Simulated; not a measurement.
# Stack of 1T-MnSe2 under Y2CO2 MXene, shifted by a third of the diagonal in a perpendicular field

Aim: how the stack of 1T-MnSe2 under Y2CO2 MXene, shifted by a third of the diagonal screens a field along its normal, and what the field does to its bands. A positive field points along +c.

Method: plane-wave DFT, LDA+U, built-in PAW.

## Step 1: Starting point

The cell holds 8 atoms: 2 Se, 1 Mn, 2 O, 2 Y and 1 C. Its edges and angles: a = 3.484 Å, b = 3.484 Å, c = 53.223 Å, α = 90.0°, β = 90.0°, γ = 120.0°. Regions: layer 1: 1T-MnSe2, 3 atoms (2 Se and 1 Mn); layer 2: Y2CO2 MXene, 5 atoms (2 O, 2 Y and 1 C). Vacuum lies along c.

## Step 2: Relaxation

The starting cell is a guess, so the in-plane lattice and the atoms are relaxed first, with the slab cut off from its images along the normal.

input.yaml reads:

```yaml
crystal:
  lattice:
    - [3.48388, 0.0, 0.0]
    - [-1.74194, 3.0171285837, 0.0]
    - [0.0, 0.0, 53.223267617]
  atoms:
    - { symbol: Se, position: [0.6666666667, 0.3333333333, 0.3955037137] }
    - { symbol: Mn, position: [0.0, 0.0, 0.4223776243], spin: 4.0 }
    - { symbol: Se, position: [0.3333333333, 0.6666666667, 0.4492515348] }
    - { symbol: O, position: [0.6666666667, 0.3333333333, 0.5056178598] }
    - { symbol: "Y", position: [0.0, 0.0, 0.5292745252] }
    - { symbol: C, position: [0.3333333333, 0.6666666667, 0.555057073] }
    - { symbol: "Y", position: [0.6666666667, 0.3333333333, 0.5808396208] }
    - { symbol: O, position: [0.0, 0.0, 0.6044962863] }
  periodic: [true, true, false]
magnetization:
  spin_polarized: true
kpoints:
  mp_grid: { grid: [12, 12, 1] }
hamiltonian:
  xc: lda
  hubbard: { sites: [{ species: Mn, l: d, u_eff: 4.0 }] }
scf:
  occupations: { method: fermi_dirac, width: 0.05 }
  convergence: { dr2_threshold: 1.0e-09 }
relax:
  f_tol: 0.004
  max_steps: 90
  cell: {}
output:
  write_potential: true
  write_density: true
  volumetric_format: npy
```

Command:

```sh
dft run input.yaml --threads 4 --pin off --max-ram 12288MiB --backend cpu --events-out ev --progress --plain --runs-dir out
```

Numbers of over 12 decimals in the logs are rounded to 6 here.

Output:

```text
Warning: relax.cell: scf.convergence.dr2_threshold = 1e-9 eV is looser than the 1.79294837211e-10 eV advised for a relaxation that steers and ends on the stress (1e-10 eV for each atom of the cell: 8, times the square of relax.cell.stress_2d_tol = 0.05 N/m over 21.1 Å (the atoms' height at the walk's start and 5 Å past either face), 2.367e-2 GPa, over a crystal's default 0.05). What an SCF threshold leaves in a stress goes as its square root, and in the free energy as the threshold itself, and one threshold admits the most on a small cell: [figures from the program's tests cut] Set scf.convergence.dr2_threshold to 1.79294837211e-10 eV or tighter. [rest of the remark cut]
Se: projections on atomic orbitals take those of the free atom [Ar] 3d10 4s2 4p4, of charge +0.00 (hamiltonian.pseudopotentials.projection_atoms); the dataset's partial waves leave at most 2.3e-6 of an orbital's norm unspanned inside its sphere
Mn: projections on atomic orbitals take those of the free atom [Ne] 3s2 3p6 3d5 4s2, of charge +0.00 (hamiltonian.pseudopotentials.projection_atoms); the dataset's partial waves leave at most 9.0e-7 of an orbital's norm unspanned inside its sphere
O: projections on atomic orbitals take those of the free atom [He] 2s2 2p4, of charge +0.00 (hamiltonian.pseudopotentials.projection_atoms); the dataset's partial waves leave at most 1.9e-8 of an orbital's norm unspanned inside its sphere
Y: projections on atomic orbitals take those of the free atom [Ar 3d10] 4s2 4p6 4d1 5s2, of charge +0.00 (hamiltonian.pseudopotentials.projection_atoms); the dataset's partial waves leave at most 3.7e-6 of an orbital's norm unspanned inside its sphere
C: projections on atomic orbitals take those of the free atom [He] 2s2 2p2, of charge +0.00 (hamiltonian.pseudopotentials.projection_atoms); the dataset's partial waves leave at most 3.7e-9 of an orbital's norm unspanned inside its sphere
Engine: dft, aarch64-unknown-linux-gnu
Pseudopotentials: kind: paw
Pseudopotential: Se, paw, valence charge 16, recommended cutoff 420 eV (normal), Se.paw
Pseudopotential: Mn, paw, valence charge 15, recommended cutoff 420 eV (normal), Mn.paw
Pseudopotential: O, paw, valence charge 6, recommended cutoff 420 eV (normal), O.paw
Pseudopotential: Y, paw, valence charge 11, recommended cutoff 420 eV (normal), Y.paw
Pseudopotential: C, paw, valence charge 4, recommended cutoff 420 eV (normal), C.paw
Functional definition: SPW92
  exchange = slater_x
  correlation = pw_c
Crystal: 8 atoms, lattice volume = 559.446 Å³
Basis set: ecut = 420 eV, 10911 PW (Γ)
Bands: 54, of which v1, the nominal top of the filled ones, is band 43 counted from 1 (42 counted from 0)
Symmetry: 6 space group operations
Space group: P3m1 (ITA 156), of the structure as read, at distance tolerance 8.2e-5 Å
Magnetic group: BNS 156.49 (UNI 1279), of the structure as read, at distance tolerance 8.2e-5 Å
k-points: 19 of 144 (time reversal used)
Non-local potential: Se, projectors of the file, l = 0: 2, l = 1: 2, l = 2: 3, l = 3: 1
Non-local potential: Mn, projectors of the file, l = 0: 3, l = 1: 2, l = 2: 3, l = 3: 1
Non-local potential: O, projectors of the file, l = 0: 2, l = 1: 2, l = 2: 1
Non-local potential: Y, projectors of the file, l = 0: 3, l = 1: 2, l = 2: 2, l = 3: 1
Non-local potential: C, projectors of the file, l = 0: 2, l = 1: 2, l = 2: 1
PAW form: soft (Blöchl's): semilocal exchange-correlation on the pseudo side does not see the compensation charge
PAW frozen core: Se, regenerated for the run's functional, and the local potential with it (the file was generated under x = pbe(κ = 0.804, μ = 0.219515), c = pbe(β = 0.066725))
PAW frozen core: Mn, regenerated for the run's functional, and the local potential with it (the file was generated under x = pbe(κ = 0.804, μ = 0.219515), c = pbe(β = 0.066725))
PAW frozen core: O, regenerated for the run's functional, and the local potential with it (the file was generated under x = pbe(κ = 0.804, μ = 0.219515), c = pbe(β = 0.066725))
PAW frozen core: Y, regenerated for the run's functional, and the local potential with it (the file was generated under x = pbe(κ = 0.804, μ = 0.219515), c = pbe(β = 0.066725))
PAW frozen core: C, regenerated for the run's functional, and the local potential with it (the file was generated under x = pbe(κ = 0.804, μ = 0.219515), c = pbe(β = 0.066725))
PAW one-centre angular grid: Se, 590 points (default); XC on 64 Gauss nodes
PAW one-centre angular grid: Mn, 590 points (default); XC on 64 Gauss nodes
PAW one-centre angular grid: O, 110 points (default); XC on 64 Gauss nodes
PAW one-centre angular grid: Y, 590 points (default); XC on 64 Gauss nodes
PAW one-centre angular grid: C, 110 points (default); XC on 64 Gauss nodes
Starting moments: Σ|m| = 4 μB on 1 of 8 sites
Initial wavefunctions: pseudopotential atomic-orbital guess
Functional: x = slater, c = lda
SCF iter   1: F=—  HF=-23462.904377 eV  |F-HF|=—  |Δ(HF+E_count)|=         —  Δρ=3.16e-2 (↑3.16e-2 ↓3.06e-2)  dr2=2.07e2  dr2_m=1.16e-1  M=3.239 μB ∫|m|=4.559 μB  β_m=1.00  ethr=3.10e-3  ⟨swp⟩=13.4  Hψ=11928  notcnv=0  defer=5
preconditioner: auto → none  [metal: Δε(μ)=0.015 eV  Ē_g=9.824 eV  σ=0.050 eV  W_gap=0.07  n_scr=32 (ndim 8)  ℏωp=10.1 eV  f_vac=0.725  D(μ)=2.19/eV (n_scr^D=14)  sad-step TF]
SCF iter   2: F=—  HF=-23455.888045 eV  |F-HF|=—  |Δ(HF+E_count)|=    7.02e0  Δρ=1.38e-2 (↑1.38e-2 ↓1.31e-2)  dr2=1.76e2  dr2_m=7.95e-3  M=2.990 μB ∫|m|=4.773 μB  β_m=1.00  ethr=3.10e-3  ⟨swp⟩=3.7  Hψ=4247  notcnv=0  defer=149
SCF iter   3: F=—  HF=-24731.368996 eV  |F-HF|=—  |Δ(HF+E_count)|=    1.28e3  Δρ=2.25e-1 (↑1.82e-1 ↓2.25e-1)  dr2=1.06e5  dr2_m=1.54e1  M=0.108 μB ∫|m|=0.591 μB  β_m=0.30  ethr=3.10e-3  ⟨swp⟩=41.7  Hψ=69354  notcnv=0  defer=339
SCF iter   4: F=—  HF=-23497.947954 eV  |F-HF|=—  |Δ(HF+E_count)|=    1.23e3  Δρ=1.23e-1 (↑7.38e-2 ↓1.23e-1)  dr2=4.14e3  dr2_m=6.19e0  M=0.089 μB ∫|m|=0.494 μB  β_m=0.30  ethr=3.10e-3  ⟨swp⟩=24.9  Hψ=47426  notcnv=0  defer=247
SCF iter   5: F=—  HF=-23458.491456 eV  |F-HF|=—  |Δ(HF+E_count)|=    3.95e1  Δρ=4.61e-2 (↑3.23e-2 ↓4.61e-2)  dr2=1.40e2  dr2_m=2.14e0  M=3.010 μB ∫|m|=3.532 μB  β_m=1.00  ethr=3.10e-3  ⟨swp⟩=20.1  Hψ=19915  notcnv=0  defer=116
SCF iter   6: F=—  HF=-23454.611088 eV  |F-HF|=—  |Δ(HF+E_count)|=    3.88e0  Δρ=2.70e-2 (↑2.70e-2 ↓2.19e-2)  dr2=1.32e2  dr2_m=7.54e-2  M=2.377 μB ∫|m|=3.783 μB  β_m=0.30  ethr=3.10e-3  ⟨swp⟩=11.6  Hψ=10058  notcnv=0  defer=167
[...]
SCF 3 converged in 13 iterations: F = -23454.762445 eV  dr2 = 1.94e-15
SCF iter   1: F=—  HF=-23453.799287 eV  |F-HF|=—  |Δ(HF+E_count)|=         —  Δρ=1.14e-2 (↑1.14e-2 ↓8.60e-5)  dr2=7.51e-1  dr2_m=1.69e-1  M=1.261 μB ∫|m|=5.886 μB  ethr=1.18e-6  ⟨swp⟩=1.5  Hψ=48112  notcnv=0
preconditioner: auto → none  [metal: Δε(μ)=0.006 eV  Ē_g=12.811 eV  σ=0.050 eV  W_gap=0.03  n_scr=32 (ndim 8)  ℏωp=11.3 eV  f_vac=0.747  D(μ)=3.10/eV (n_scr^D=16)]
SCF iter   2: F=—  HF=-23454.816758 eV  |F-HF|=—  |Δ(HF+E_count)|=         —  Δρ=3.85e-3 (↑3.28e-3 ↓3.85e-3)  dr2=6.35e-1  dr2_m=6.38e-3  M=1.264 μB ∫|m|=6.235 μB  ethr=1.18e-6  ⟨swp⟩=1.6  Hψ=25438  notcnv=0
SCF iter   3: F=—  HF=-23454.765347 eV  |F-HF|=—  |Δ(HF+E_count)|=   5.14e-2  Δρ=6.84e-4 (↑6.84e-4 ↓2.62e-4)  dr2=7.20e-2  dr2_m=4.06e-4  M=1.279 μB ∫|m|=6.349 μB  ethr=1.18e-6  ⟨swp⟩=2.0  Hψ=16818  notcnv=0
SCF iter   4: F=—  HF=-23454.762539 eV  |F-HF|=—  |Δ(HF+E_count)|=   2.81e-3  Δρ=1.50e-4 (↑1.50e-4 ↓1.30e-4)  dr2=1.27e-3  dr2_m=2.10e-5  M=1.276 μB ∫|m|=6.370 μB  ethr=1.18e-6  ⟨swp⟩=2.3  Hψ=13028  notcnv=0
SCF iter   5: F=—  HF=-23454.762454 eV  |F-HF|=—  |Δ(HF+E_count)|=   8.47e-5  Δρ=6.48e-5 (↑6.48e-5 ↓2.96e-5)  dr2=1.00e-4  dr2_m=2.17e-6  M=1.277 μB ∫|m|=6.377 μB  ethr=1.18e-6  ⟨swp⟩=1.0  Hψ=9674  notcnv=0
SCF iter   6: F=—  HF=-23454.762445 eV  |F-HF|=—  |Δ(HF+E_count)|=   9.19e-6  Δρ=1.28e-5 (↑1.28e-5 ↓5.78e-6)  dr2=5.27e-6  dr2_m=1.72e-7  M=1.276 μB ∫|m|=6.378 μB  ethr=1.18e-7  ⟨swp⟩=1.0  Hψ=9705  notcnv=0
SCF iter   7: F=—  HF=-23454.762445 eV  |F-HF|=—  |Δ(HF+E_count)|=   4.66e-7  Δρ=2.91e-6 (↑1.94e-6 ↓2.91e-6)  dr2=1.35e-7  dr2_m=1.46e-8  M=1.276 μB ∫|m|=6.378 μB  ethr=6.20e-9  ⟨swp⟩=2.0  Hψ=10644  notcnv=0
SCF iter   8: F=—  HF=-23454.762445 eV  |F-HF|=—  |Δ(HF+E_count)|=   7.04e-9  Δρ=4.79e-7 (↑3.30e-7 ↓4.79e-7)  dr2=1.66e-9  dr2_m=4.17e-10  M=1.276 μB ∫|m|=6.379 μB  ethr=1.59e-10  ⟨swp⟩=2.1  Hψ=12851  notcnv=0
SCF iter   9: F=-23454.762445 eV  HF=-23454.762445 eV  |F-HF|=3.49e-10  |Δ(HF+E_count)|=  3.57e-10  Δρ=6.74e-8 (↑6.61e-8 ↓6.74e-8)  dr2=5.44e-11  dr2_m=8.39e-12  M=1.276 μB ∫|m|=6.379 μB  ethr=1.18e-12  ⟨swp⟩=2.1  Hψ=15023  notcnv=0
iter 10 did not close the SCF: its close was put off until two iterations running show no level that it waits for move by more than its bar (scf_convergence_deferred on its scf_iter line)
SCF iter  10: F=-23454.762445 eV  HF=-23454.762445 eV  |F-HF|=6.55e-11  |Δ(HF+E_count)|=  3.64e-11  Δρ=6.53e-8 (↑6.48e-8 ↓6.53e-8)  dr2=5.16e-11  dr2_m=8.01e-12  M=1.276 μB ∫|m|=6.379 μB  ethr=1.00e-12  ⟨swp⟩=1.9  Hψ=15138  notcnv=0
iter 11 did not close the SCF: its close was put off until two iterations running show no level that it waits for move by more than its bar (scf_convergence_deferred on its scf_iter line)
SCF iter  11: F=-23454.762445 eV  HF=-23454.762445 eV  |F-HF|=2.33e-10  |Δ(HF+E_count)|=  1.82e-10  Δρ=1.93e-8 (↑1.93e-8 ↓1.21e-8)  dr2=4.01e-12  dr2_m=4.24e-13  M=1.276 μB ∫|m|=6.379 μB  ethr=1.00e-12  ⟨swp⟩=1.6  Hψ=10312  notcnv=0
SCF iter  12: F=-23454.762445 eV  HF=-23454.762445 eV  |F-HF|=1.78e-10  |Δ(HF+E_count)|=  3.64e-12  Δρ=2.75e-9 (↑2.75e-9 ↓1.94e-9)  dr2=3.35e-12  dr2_m=7.16e-15  M=1.276 μB ∫|m|=6.379 μB  ethr=1.00e-12  ⟨swp⟩=1.0  Hψ=9634  notcnv=0
SCF 4 converged in 12 iterations: F = -23454.762445 eV  dr2 = 3.35e-12
a single-point calculation of the run's input, under the relaxation's own `scf.mixing.negative_modes` where the relaxation goes by `scf.lower_state_search: light` itself or types `scf.max_iter`, was made at the relaxed geometry, from the atoms, in 120 SCF iterations in all. It converged -0.0 meV from the relaxation's final energy, with moments (-0.25, 3.58, -0.27, -0.13, -0.03, -1.12, -0.03, -0.09 Bohr magnetons, atom by atom), which does not count as lower, and the relaxation's result stands. No further magnetic order was relaxed to its end, and one can end lower (see `relax.adjacent_minimum`).
SCF converged after 12 iterations
an eigenvalue changed by more than its tolerance at an iteration that met the thresholds in force, so the SCF went on 2 times, its first undamped step at iteration 8: the last check found none over its tolerance
Magnetization: 1.2756 μB (43.1378 up, 41.8622 down)
Absolute magnetization: 6.3453 μB (∫|ρ↑−ρ↓|, with the PAW one-centre terms)
Spin contamination: 2.3074 ħ² per cell (⟨S²⟩ above its minimum at these occupations)
Per-site moments (μB) at R_I (Å): [(-0.250826, 1.021508), (3.576116, 1.021508), (-0.267159, 1.021866), (-0.133851, 0.888679), (-0.027532, 0.888679), (-1.120762, 1.071392), (-0.026690, 0.886329), (-0.091914, 0.886329)]
Free energy (F): -23454.762445 eV
Harris-Foulkes:  -23454.762445 eV  (|F-HF|=1.16e-9)
Internal energy: -23454.736703 eV  (E = F + TS)
E sigma→0 (E₀):  -23454.749574 eV
Entropy (-TS):   -0.025741 eV (-3.218 meV/atom)
Fermi energy:    -5.574168 eV
--- Per-component energies (eV) ---
  E_band       = -2510.120788
  E_kinetic    = 1588.782974
  E_local      = -576291.352184  (includes V_loc(G=0)·N_el)
  E_nonlocal   = -692.246084
  E_hartree    = 286972.320700
  E_xc         = -857.166412
  E_vxc        = -986.400353  (∫ρ·V_xc dr)
  E_hubbard    = 1.839811  (on-site DFT+U / exact-exchange correction)
  E_vhub       = -7.222609  (the Hubbard potential's part of the band-sum identity)
  E_paw        = -10731.578394  (= ΣΔE_a)
  E_vpaw       = -66.331185  (= ΣTr[D̂ρ^β])
  E_aug_tail   = 0.003717  (compensation charges beyond the density's cutoff)
  E_ewald      = 276548.924644
  E_core_change = 5.734525  (= ΣΔE_core)
  E_smearing   = -0.025741  (= −TS)
  E_closure    = -0.000000  (closes the sum)
  Σ components = -23454.762445   (vs F -23454.762445, Δ=0.00e0)
--- Forces (eV/Å), atoms counted from 1 ---
  atom   1  Se     0.00000000     0.00000000     0.00025790
  atom   2  Mn    -0.00000000    -0.00000000    -0.00046344
  atom   3  Se     0.00000000     0.00000000    -0.00018916
  atom   4  O     -0.00000000    -0.00000000     0.00008308
  atom   5  Y      0.00000000     0.00000000     0.00003515
  atom   6  C     -0.00000000     0.00000000    -0.00067032
  atom   7  Y     -0.00000000    -0.00000000    -0.00026701
  atom   8  O      0.00000000     0.00000000     0.00017779
  max |Σ_I F_I| component: 1.04e-3 eV/Å
--- 2D stress c σ (N/m, compression-positive) ---
        0.004174       0.000000      -0.000000
        0.000000       0.004174       0.000000
       -0.000000       0.000000       0.000000
  P = ½ c Tr σ = 0.0042 N/m
--- Band table (eV; the first three rows and the last of 38) ---
  k-point 0 ↑: bands = [... 39 lower, -6.5541, -5.2726, -5.2001, -5.2001, -3.9705, -3.9705, -3.8951, -3.8951, ... 7 higher]
  k-point 1 ↑: bands = [... 39 lower, -6.4357, -5.6700, -5.3214, -5.1746, -4.4287, -4.3085, -4.0926, -3.9828, ... 7 higher]
  k-point 2 ↑: bands = [... 39 lower, -6.5970, -6.1896, -5.6669, -5.3821, -5.1532, -4.9107, -4.3894, -4.1229, ... 7 higher]
  k-point 18 ↓: bands = [... 39 lower, -7.1744, -6.8300, -6.7364, -3.3250, -3.0649, -3.0151, -2.8442, -2.7773, ... 7 higher]
  the weakly bound empty levels are not read free of the cell's end (hubbard_term)
--- Relaxed structure (12 steps of the walk, 11 accepted, 2 SCFs on fresh bases) ---
  F+E_penalty+E_count = -23454.76244461 eV   max|allowed force component| = 5.408e-4 eV/Å   (the final SCF, on the basis selected at the relaxed cell)
  cell:  # Å, volume = 570.5717 Å³
    - [3.518350, 0, 0]
    - [-1.759175, 3.046980, 0]
    - [0, 0, 53.223267617]
  atoms:
    - { symbol: Se, position: [0.666667, 0.333333, 0.404469] }
    - { symbol: Mn, position: [1.734723475976807e-17, -9.251858538489118e-17, 0.431081] }
    - { symbol: Se, position: [0.333333, 0.666667, 0.457722] }
    - { symbol: O, position: [0.666667, 0.333333, 0.505769] }
    - { symbol: Y, position: [1.734723475976806e-17, -9.251858538489121e-17, 0.519253] }
    - { symbol: C, position: [0.333333, 0.666667, 0.549664] }
    - { symbol: Y, position: [0.666667, 0.333333, 0.580650] }
    - { symbol: O, position: [1.734723475976806e-17, -9.251858538489121e-17, 0.593809] }
```

Wall time 49 min (4 threads of Arm Neoverse V2, shared host); peak memory 5.1 GiB.

Relaxation path:

```tsv
step	energy less that of the first step (eV)	largest force component (eV/Å)	volume (Å³)
1	0.0000	5.2501	559.45
2	-1.9762	2.1449	559.17
3	-2.3510	0.5989	557.61
4	-2.4125	0.1023	563.38
5	-2.4322	0.1030	566.74
6	-2.4339	0.0376	571.20
7	-2.4345	0.0075	570.65
8	-2.4348	0.0074	570.23
9	-2.4348	0.0040	570.25
10	-2.4348	0.0046	570.20
11	-2.4348	0.0007	570.21
12*	-2.4403	0.0008	570.21
13	-2.4401	0.0005	570.57
14*	-2.4403	0.0005	570.57
14*	-2.4403	0.0005	570.57
```

Relaxation steps marked * repeat the geometry before them on a plane-wave basis chosen anew for their cell, so energy and pressure can jump there. Relaxation step 10 was tried and not accepted.

```tsv
cell as run	before	after	change
a (Å)	3.484	3.518	+1.0 %
b (Å)	3.484	3.518	+1.0 %
```

The atoms that moved most (Å, along periodic axes as changes of fractional coordinates times the final cell, across vacuum about the mean position):

```tsv
atom	dx	dy	dz	length
O8	0.000	0.000	-0.569	0.569
Y5	0.000	0.000	-0.533	0.533
Se1	0.000	0.000	0.477	0.477
Mn2	0.000	0.000	0.463	0.463
Se3	0.000	0.000	0.451	0.451
C6	0.000	0.000	-0.287	0.287
Y7	0.000	0.000	-0.010	0.010
O4	0.000	0.000	0.008	0.008
```

Numbers from this step:

```yaml
energy_at_zero_smearing: -23454.7496 eV
total_moment: 1.276 μB
site_moments: -0.2508, 3.576, -0.2672, -0.1339, -0.02753, -1.121, -0.02669, -0.09191 μB
```

Site moment by atom:

```tsv
atom	site moment (μB)
Se1	-0.25
Mn2	3.58
Se3	-0.27
O4	-0.13
Y5	-0.03
C6	-1.12
Y7	-0.03
O8	-0.09
```

The lattice constant a goes from 3.484 to 3.518 Å.

(Part 1 of 3 ends here.)

[Logs are printed without paths, hosts, clocks, repeated set-up lines and the standing remarks that a program may print on its own settings, such as how far it seeks lower states.]

[Hosts, paths, dates, database ids (printed as entryN), source tags and the programs' standing remarks are cut or masked in the printed files.]

[Maps of the electrostatic potential energy from the program leave out the sawtooth potential of an applied field or a dipole correction, so their vacuum need not be flat; planar profiles and work functions include it.]
